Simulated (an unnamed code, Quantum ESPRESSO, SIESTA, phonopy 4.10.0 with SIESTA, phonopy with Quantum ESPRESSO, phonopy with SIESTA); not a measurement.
# CdH2 (P-3m1): what a setting does to phonons from forces, part 2 of 3

Which setting is enough for the force constants of CdH2 (P-3m1)?

Quantum ESPRESSO 7.5; DFT PBE, plane waves, GBRV ultrasoft pseudopotentials (first level; the others are named where they enter).

So far, highest optical zone-centre mode (no LO-TO term) (cm⁻¹): step 5 (force constants by phonopy, Quantum ESPRESSO PBE (own cell)) 973; step 7 (force constants by phonopy, shift 0.02 Å) 939.

The structure was built from a prototype and need not be the compound's stable phase.

**9. Forces on displaced atoms, shift 0.001 Å**

Level of this step: DFT PBE, numerical atomic orbitals (DZP), PseudoDojo norm-conserving pseudopotentials converted to PSML (SIESTA).

The input, forces.py:

```python
import os
import numpy as np
from ase.io import read, write
from ase.units import Rydberg
from ase.calculators.siesta import Siesta
from ase.calculators.siesta.parameters import Species
from glob import glob

def calculator(label):
    return Siesta(label='siesta', directory=label, command='mpirun -n 2 siesta < PREFIX.fdf > PREFIX.out', xc='PBE', basis_set='DZP',
                  energy_shift=0.02 * Rydberg, mesh_cutoff=800 * Rydberg, spin='non-polarized', pseudo_path=os.path.abspath('pseudo'), symlink_pseudos=True,
                  species=[Species(symbol=e, basis_set='DZP', pseudopotential=e + '.psml') for e in ['Cd', 'H']],
                  fdf_arguments={'kgrid.MonkhorstPack': ['9 0 0 0.0', '0 9 0 0.0', '0 0 6 0.0'], 'SCF.DM.Tolerance': 1e-6, 'MaxSCFIterations': 200, 'SCF.MustConverge': True,
                                 'ElectronicTemperature': '0.01 eV', 'SCF.Mixer.Weight': 0.2, 'SCF.Mixer.History': 8, 'Diag.ParallelOverK': True,
                                 'Grid.CellSampling': ['0.5 0.5 0.0', '0.5 0.0 0.5', '0.0 0.5 0.5']})

forces = []
for name in sorted(glob('POSCAR-*')):
    atoms = read(name, format='vasp')
    atoms.calc = calculator(name.replace('POSCAR', 'disp'))
    forces.append(atoms.get_forces())
    print(name, 'energy', round(atoms.get_potential_energy(), 6), 'eV  largest force', round(float(abs(forces[-1]).max()), 5), 'eV/A', flush=True)
np.save('forces.npy', np.array(forces))
```

The input, POSCAR:

```
Cd H 
 1.0000000000000000
     3.1570003733508778    0.0000000000000000    0.0000000000000000
    -1.5785001866754389    2.7340425230788177    0.0000000000000000
     0.0000000000000000    0.0000000000000000    4.5236881999999987
 Cd  H  
   1   2
Direct
  0.0000000000000000  0.0000000000000000  0.0000000000000000
  0.3333333333333333  0.6666666666666666  0.2265510000000000
  0.6666666666666666  0.3333333333333333  0.7734490000000001
```

The input, displace.py:

```python
import phonopy
from phonopy.interface.calculator import read_crystal_structure, write_supercells_with_displacements

cell, info = read_crystal_structure('POSCAR', interface_mode='vasp')
ph = phonopy.Phonopy(cell, supercell_matrix=[1, 1, 1], primitive_matrix='P')
ph.generate_displacements(distance=0.001)
write_supercells_with_displacements('vasp', ph.supercell, ph.supercells_with_displacements)
ph.save('phonopy_disp.yaml')
print(len(ph.supercells_with_displacements), 'displaced supercells of', len(ph.supercell), 'atoms')
```

Launch:

```bash
> python displace.py
> python forces.py
```

Output:

```text
POSCAR-001 energy -4798.545856 eV  largest force 0.22602 eV/A
POSCAR-002 energy -4798.545672 eV  largest force 0.22703 eV/A
POSCAR-003 energy -4798.546041 eV  largest force 0.22405 eV/A
```

The largest force component is 0.23 eV/Å.

**10. From forces to phonons, shift 0.001 Å**

The input, phonons.py:

```python
import numpy as np
import phonopy

ph = phonopy.load('phonopy_disp.yaml', produce_fc=False, is_nac=False)
f = np.load('forces.npy')
ph.forces = f - f.mean(axis=1, keepdims=True)
ph.produce_force_constants()
ph.symmetrize_force_constants()
ph.run_qpoints([[0, 0, 0]])
print('THz', np.round(ph.qpoints.frequencies[0], 3))
ph.set_irreps([0, 0, 0], degeneracy_tolerance=0.05)
ph.show_irreps()
```

Launch:

```bash
> python phonons.py
```

Output:

```text
THz [-5.215 -5.215 -0.     0.     0.    19.228 24.035 24.035 27.739]

-------------------------------
  Irreducible representations
-------------------------------
q-point: [0. 0. 0.]
Point group: -3m
Point group at q-point: -3m

Original rotation matrices:

     1         2         3         4         5         6
 --------  --------  --------  --------  --------  --------
  1  0  0  -1  0  0   0 -1  0   0  1  0  -1  1  0   1 -1  0
  0  1  0   0 -1  0   1 -1  0  -1  1  0  -1  0  0   1  0  0
  0  0  1   0  0 -1   0  0  1   0  0 -1   0  0  1   0  0 -1

     7         8         9        10        11        12
 --------  --------  --------  --------  --------  --------
[...]
Transformation matrix:

 1.000  0.000  0.000
 0.000  1.000  0.000
 0.000  0.000  1.000

Rotation matrices after transformation matrix:

     E         i        C3        S6        C3        S6
 --------  --------  --------  --------  --------  --------
[...]
C2'       sgd       C2'       sgd       C2'       sgd
 --------  --------  --------  --------  --------  --------
[...]
1  0  0  -1  0  0   0 -1  0   0  1  0  -1  1  0   1 -1  0
  0  0 -1   0  0  1   0  0 -1   0  0  1   0  0 -1   0  0  1

Character table:

  1 (  -5.215): Eu
    ( 2,   0.0) ( 2, 180.0) ( 1, 180.0) ( 1,   0.0) ( 1, 180.0) ( 1,   0.0)
    ( 0,   0.0) ( 0,   0.0) ( 0,   0.0) ( 0,   0.0) ( 0,   0.0) ( 0,   0.0)

  3 (  -0.000): Not found. Try adjusting tolerance value in IRREPS.
    ( 3,   0.0) ( 3, 180.0) ( 0,   0.0) ( 0,   0.0) ( 0,   0.0) ( 0,   0.0)
[...]
6 (  19.228): A2u
[...]
7 (  24.035): Eg
[...]
9 (  27.739): A1g
    ( 1,   0.0) ( 1,   0.0) ( 1,   0.0) ( 1,   0.0) ( 1,   0.0) ( 1,   0.0)
    ( 1,   0.0) ( 1,   0.0) ( 1,   0.0) ( 1,   0.0) ( 1,   0.0) ( 1,   0.0)
```

The highest optical mode goes from 973 cm⁻¹ in the first run to 925 cm⁻¹ in the same cell. An imaginary mode of 174i cm⁻¹ appears.

**11. Side by side: Quantum ESPRESSO PBE GBRV ultrasoft 40 (own cell) and SIESTA PBE DZP, shift 0.001 A**

Modes are paired by rank here, not by symmetry.

Numbers from this step:

- root-mean-square difference: 281.8 cm⁻¹
- largest difference: 481.1 cm⁻¹

Mode numbers are those of the first run; the acoustic modes at Γ are left out. Frequencies side by side, by row:

```
q (reciprocal lattice)  mode  Quantum ESPRESSO PBE GBRV ultrasoft 40 (own cell) (cm⁻¹)  SIESTA PBE DZP, shift 0.001 A (cm⁻¹)
                 0 0 0     4                                                     307.1                                  -174
                 0 0 0     5                                                     307.1                                  -174
                 0 0 0     6                                                     742.3                                 641.4
                 0 0 0     7                                                     824.6                                 801.7
                 0 0 0     8                                                     824.6                                 801.7
                 0 0 0     9                                                     972.8                                 925.3
```

The largest difference on the solved modes is 481.1 cm⁻¹, 49 % of the first level's highest frequency, between 307 and 174i cm⁻¹ as paired by rank.

**12. Forces on displaced atoms, shift 0.005 Å**

forces.py is that of step 9.

POSCAR is that of step 9.

displace.py: that of step 9 with these lines changed.

```diff
@@ -5,3 +5,3 @@
 ph = phonopy.Phonopy(cell, supercell_matrix=[1, 1, 1], primitive_matrix='P')
-ph.generate_displacements(distance=0.001)
+ph.generate_displacements(distance=0.005)
 write_supercells_with_displacements('vasp', ph.supercell, ph.supercells_with_displacements)
```

Launch:

```bash
> python displace.py
> python forces.py
```

Output:

```text
POSCAR-001 energy -4798.545833 eV  largest force 0.23093 eV/A
POSCAR-002 energy -4798.544909 eV  largest force 0.23536 eV/A
POSCAR-003 energy -4798.546756 eV  largest force 0.22113 eV/A
```

The largest force components lie between 0.22 and 0.24 eV/Å.

**13. Force constants by phonopy, shift 0.005 Å**

phonons.py is that of step 10.

Launch:

```bash
> python phonons.py
```

Output:

```text
THz [-7.41  -7.41  -0.    -0.    -0.    19.392 24.814 24.814 28.424]

-------------------------------
  Irreducible representations
-------------------------------
q-point: [0. 0. 0.]
Point group: -3m
Point group at q-point: -3m

Original rotation matrices:

     1         2         3         4         5         6
 --------  --------  --------  --------  --------  --------
  1  0  0  -1  0  0   0 -1  0   0  1  0  -1  1  0   1 -1  0
  0  1  0   0 -1  0   1 -1  0  -1  1  0  -1  0  0   1  0  0
  0  0  1   0  0 -1   0  0  1   0  0 -1   0  0  1   0  0 -1

     7         8         9        10        11        12
 --------  --------  --------  --------  --------  --------
[...]
Transformation matrix:

 1.000  0.000  0.000
 0.000  1.000  0.000
 0.000  0.000  1.000

Rotation matrices after transformation matrix:

     E         i        C3        S6        C3        S6
 --------  --------  --------  --------  --------  --------
[...]
C2'       sgd       C2'       sgd       C2'       sgd
 --------  --------  --------  --------  --------  --------
[...]
1  0  0  -1  0  0   0 -1  0   0  1  0  -1  1  0   1 -1  0
  0  0 -1   0  0  1   0  0 -1   0  0  1   0  0 -1   0  0  1

Character table:

  1 (  -7.410): Eu
    ( 2,   0.0) ( 2, 180.0) ( 1, 180.0) ( 1,   0.0) ( 1, 180.0) ( 1,   0.0)
    ( 0,   0.0) ( 0,   0.0) ( 0,   0.0) ( 0,   0.0) ( 0,   0.0) ( 0,   0.0)

  3 (  -0.000): Not found. Try adjusting tolerance value in IRREPS.
    ( 3,   0.0) ( 3, 180.0) ( 0,   0.0) ( 0,   0.0) ( 0,   0.0) ( 0,   0.0)
[...]
6 (  19.392): A2u
[...]
7 (  24.814): Eg
[...]
9 (  28.424): A1g
    ( 1,   0.0) ( 1,   0.0) ( 1,   0.0) ( 1,   0.0) ( 1,   0.0) ( 1,   0.0)
    ( 1,   0.0) ( 1,   0.0) ( 1,   0.0) ( 1,   0.0) ( 1,   0.0) ( 1,   0.0)
```

The highest optical mode goes from 973 cm⁻¹ in the first run to 948 cm⁻¹ in the same cell. An imaginary mode of 247i cm⁻¹ appears.

**14. Side by side: Quantum ESPRESSO PBE GBRV ultrasoft 40 (own cell) and SIESTA PBE DZP, shift 0.005 A**

Modes are paired by rank here, not by symmetry.

Worked out from the results:

```yaml
root_mean_square_difference: 322.5 cm⁻¹
largest_difference: 554.3 cm⁻¹
```

Mode numbers are those of the first run; the acoustic modes at Γ are left out. Frequencies side by side, by row:

```
q (reciprocal lattice)  mode  Quantum ESPRESSO PBE GBRV ultrasoft 40 (own cell) (cm⁻¹)  SIESTA PBE DZP, shift 0.005 A (cm⁻¹)
                 0 0 0     4                                                     307.1                                -247.2
                 0 0 0     5                                                     307.1                                -247.2
                 0 0 0     6                                                     742.3                                 646.8
                 0 0 0     7                                                     824.6                                 827.7
                 0 0 0     8                                                     824.6                                 827.7
                 0 0 0     9                                                     972.8                                 948.1
```

The largest difference on the solved modes is 554.3 cm⁻¹, 57 % of the first level's highest frequency, between 307 and 247i cm⁻¹ as paired by rank.

**15. Displaced cells, shift 0.05 Å**

forces.py is that of step 12.

POSCAR is that of step 12.

displace.py: that of step 12 with these lines changed.

```diff
@@ -5,3 +5,3 @@
 ph = phonopy.Phonopy(cell, supercell_matrix=[1, 1, 1], primitive_matrix='P')
-ph.generate_displacements(distance=0.005)
+ph.generate_displacements(distance=0.05)
 write_supercells_with_displacements('vasp', ph.supercell, ph.supercells_with_displacements)
```

Launch:

```bash
> python displace.py
> python forces.py
```

Output:

```text
POSCAR-001 energy -4798.543537 eV  largest force 0.28214 eV/A
POSCAR-002 energy -4798.534337 eV  largest force 0.31692 eV/A
POSCAR-003 energy -4798.552467 eV  largest force 0.18636 eV/A
```

The largest force components lie between 0.19 and 0.32 eV/Å.

**16. Force constants by phonopy, shift 0.05 Å**

phonons.py is that of step 13.

Launch:

```bash
> python phonons.py
```

Output:

```text
THz [-8.242 -8.242 -0.    -0.     0.    19.257 24.326 24.326 28.157]

-------------------------------
  Irreducible representations
-------------------------------
q-point: [0. 0. 0.]
Point group: -3m
Point group at q-point: -3m

Original rotation matrices:

     1         2         3         4         5         6
 --------  --------  --------  --------  --------  --------
  1  0  0  -1  0  0   0 -1  0   0  1  0  -1  1  0   1 -1  0
  0  1  0   0 -1  0   1 -1  0  -1  1  0  -1  0  0   1  0  0
  0  0  1   0  0 -1   0  0  1   0  0 -1   0  0  1   0  0 -1

     7         8         9        10        11        12
 --------  --------  --------  --------  --------  --------
[...]
Transformation matrix:

 1.000  0.000  0.000
 0.000  1.000  0.000
 0.000  0.000  1.000

Rotation matrices after transformation matrix:

     E         i        C3        S6        C3        S6
 --------  --------  --------  --------  --------  --------
[...]
C2'       sgd       C2'       sgd       C2'       sgd
 --------  --------  --------  --------  --------  --------
[...]
1  0  0  -1  0  0   0 -1  0   0  1  0  -1  1  0   1 -1  0
  0  0 -1   0  0  1   0  0 -1   0  0  1   0  0 -1   0  0  1

Character table:

  1 (  -8.242): Eu
    ( 2,   0.0) ( 2, 180.0) ( 1, 180.0) ( 1,   0.0) ( 1, 180.0) ( 1,   0.0)
    ( 0,   0.0) ( 0,   0.0) ( 0,   0.0) ( 0,   0.0) ( 0,   0.0) ( 0,   0.0)

  3 (  -0.000): Not found. Try adjusting tolerance value in IRREPS.
    ( 3,   0.0) ( 3, 180.0) ( 0,   0.0) ( 0,   0.0) ( 0,   0.0) ( 0,   0.0)
[...]
6 (  19.257): A2u
[...]
7 (  24.326): Eg
[...]
9 (  28.157): A1g
    ( 1,   0.0) ( 1,   0.0) ( 1,   0.0) ( 1,   0.0) ( 1,   0.0) ( 1,   0.0)
    ( 1,   0.0) ( 1,   0.0) ( 1,   0.0) ( 1,   0.0) ( 1,   0.0) ( 1,   0.0)
```

The highest optical mode goes from 973 cm⁻¹ in the first run to 939 cm⁻¹ in the same cell. An imaginary mode of 275i cm⁻¹ appears.

**17. Side by side: Quantum ESPRESSO PBE GBRV ultrasoft 40 (own cell) and SIESTA PBE DZP, shift 0.05 A**

Modes are paired by rank here, not by symmetry.

Numbers from this step:

```
root-mean-square difference : 338.9 cm⁻¹
largest difference          : 582.0 cm⁻¹
```

Mode numbers are those of the first run; the acoustic modes at Γ are left out. Frequencies side by side, by row:

```
q (reciprocal lattice)  mode  Quantum ESPRESSO PBE GBRV ultrasoft 40 (own cell) (cm⁻¹)  SIESTA PBE DZP, shift 0.05 A (cm⁻¹)
                 0 0 0     4                                                     307.1                               -274.9
                 0 0 0     5                                                     307.1                               -274.9
                 0 0 0     6                                                     742.3                                642.3
                 0 0 0     7                                                     824.6                                811.4
                 0 0 0     8                                                     824.6                                811.4
                 0 0 0     9                                                     972.8                                939.2
```

The largest difference on the solved modes is 582.0 cm⁻¹, 60 % of the first level's highest frequency, between 307 and 275i cm⁻¹ as paired by rank.

**18. Displaced cells, shift 0.1 Å**

forces.py is that of step 15.

POSCAR is that of step 15.

displace.py: that of step 15 with these lines changed.

```diff
@@ -5,3 +5,3 @@
 ph = phonopy.Phonopy(cell, supercell_matrix=[1, 1, 1], primitive_matrix='P')
-ph.generate_displacements(distance=0.05)
+ph.generate_displacements(distance=0.1)
 write_supercells_with_displacements('vasp', ph.supercell, ph.supercells_with_displacements)
```

Launch:

```bash
> python displace.py
> python forces.py
```

Output:

```text
POSCAR-001 energy -4798.536504 eV  largest force 0.33606 eV/A
POSCAR-002 energy -4798.518704 eV  largest force 0.40011 eV/A
POSCAR-003 energy -4798.553367 eV  largest force 0.14373 eV/A
```

The largest force components lie between 0.14 and 0.40 eV/Å.

**19. From forces to phonons, shift 0.1 Å**

phonons.py is that of step 16.

Launch:

```bash
> python phonons.py
```

Output:

```text
THz [-7.415 -7.415 -0.    -0.    -0.    19.347 24.447 24.447 28.195]

-------------------------------
  Irreducible representations
-------------------------------
q-point: [0. 0. 0.]
Point group: -3m
Point group at q-point: -3m

Original rotation matrices:

     1         2         3         4         5         6
 --------  --------  --------  --------  --------  --------
  1  0  0  -1  0  0   0 -1  0   0  1  0  -1  1  0   1 -1  0
  0  1  0   0 -1  0   1 -1  0  -1  1  0  -1  0  0   1  0  0
  0  0  1   0  0 -1   0  0  1   0  0 -1   0  0  1   0  0 -1

     7         8         9        10        11        12
 --------  --------  --------  --------  --------  --------
[...]
Transformation matrix:

 1.000  0.000  0.000
 0.000  1.000  0.000
 0.000  0.000  1.000

Rotation matrices after transformation matrix:

     E         i        C3        S6        C3        S6
 --------  --------  --------  --------  --------  --------
[...]
C2'       sgd       C2'       sgd       C2'       sgd
 --------  --------  --------  --------  --------  --------
[...]
1  0  0  -1  0  0   0 -1  0   0  1  0  -1  1  0   1 -1  0
  0  0 -1   0  0  1   0  0 -1   0  0  1   0  0 -1   0  0  1

Character table:

  1 (  -7.415): Eu
    ( 2,   0.0) ( 2, 180.0) ( 1, 180.0) ( 1,   0.0) ( 1, 180.0) ( 1,   0.0)
    ( 0,   0.0) ( 0,   0.0) ( 0,   0.0) ( 0,   0.0) ( 0,   0.0) ( 0,   0.0)

  3 (  -0.000): Not found. Try adjusting tolerance value in IRREPS.
    ( 3,   0.0) ( 3, 180.0) ( 0,   0.0) ( 0,   0.0) ( 0,   0.0) ( 0,   0.0)
[...]
6 (  19.347): A2u
[...]
7 (  24.447): Eg
[...]
9 (  28.195): A1g
    ( 1,   0.0) ( 1,   0.0) ( 1,   0.0) ( 1,   0.0) ( 1,   0.0) ( 1,   0.0)
    ( 1,   0.0) ( 1,   0.0) ( 1,   0.0) ( 1,   0.0) ( 1,   0.0) ( 1,   0.0)
```

The highest optical mode goes from 973 cm⁻¹ in the first run to 940 cm⁻¹ in the same cell. An imaginary mode of 247i cm⁻¹ appears.

**20. Side by side: Quantum ESPRESSO PBE GBRV ultrasoft 40 (own cell) and SIESTA PBE DZP, shift 0.1 A**

Modes are paired by rank here, not by symmetry.

Worked out from the results:

- root-mean-square difference: 322.9 cm⁻¹
- largest difference: 554.4 cm⁻¹

Mode numbers are those of the first run; the acoustic modes at Γ are left out. Frequencies side by side, by row:

```
q (reciprocal lattice)  mode  Quantum ESPRESSO PBE GBRV ultrasoft 40 (own cell) (cm⁻¹)  SIESTA PBE DZP, shift 0.1 A (cm⁻¹)
                 0 0 0     4                                                     307.1                              -247.3
                 0 0 0     5                                                     307.1                              -247.3
                 0 0 0     6                                                     742.3                               645.3
                 0 0 0     7                                                     824.6                               815.5
                 0 0 0     8                                                     824.6                               815.5
                 0 0 0     9                                                     972.8                               940.5
```

The largest difference on the solved modes is 554.4 cm⁻¹, 57 % of the first level's highest frequency, between 307 and 247i cm⁻¹ as paired by rank.

**21. Displaced cells, shift 0.2 Å**

forces.py is that of step 18.

POSCAR is that of step 18.

displace.py: that of step 18 with these lines changed.

```diff
@@ -5,3 +5,3 @@
 ph = phonopy.Phonopy(cell, supercell_matrix=[1, 1, 1], primitive_matrix='P')
-ph.generate_displacements(distance=0.1)
+ph.generate_displacements(distance=0.2)
 write_supercells_with_displacements('vasp', ph.supercell, ph.supercells_with_displacements)
```

Launch:

```bash
> python displace.py
> python forces.py
```

Output:

```text
POSCAR-001 energy -4798.506417 eV  largest force 0.5172 eV/A
POSCAR-002 energy -4798.477595 eV  largest force 0.54285 eV/A
POSCAR-003 energy -4798.534433 eV  largest force 0.29843 eV/A
```

The largest force components lie between 0.30 and 0.54 eV/Å.

(Part 2 of 3 ends here.)

[Host names and launcher messages were left out of these logs when they were recorded.]

[Logs are printed without paths, hosts, clocks, repeated set-up lines and the standing remarks that a program may print on its own settings, such as how far it seeks lower states.]

[Hosts, paths, dates, database ids (printed as entryN), source tags and the programs' standing remarks are cut or masked in the printed files.]
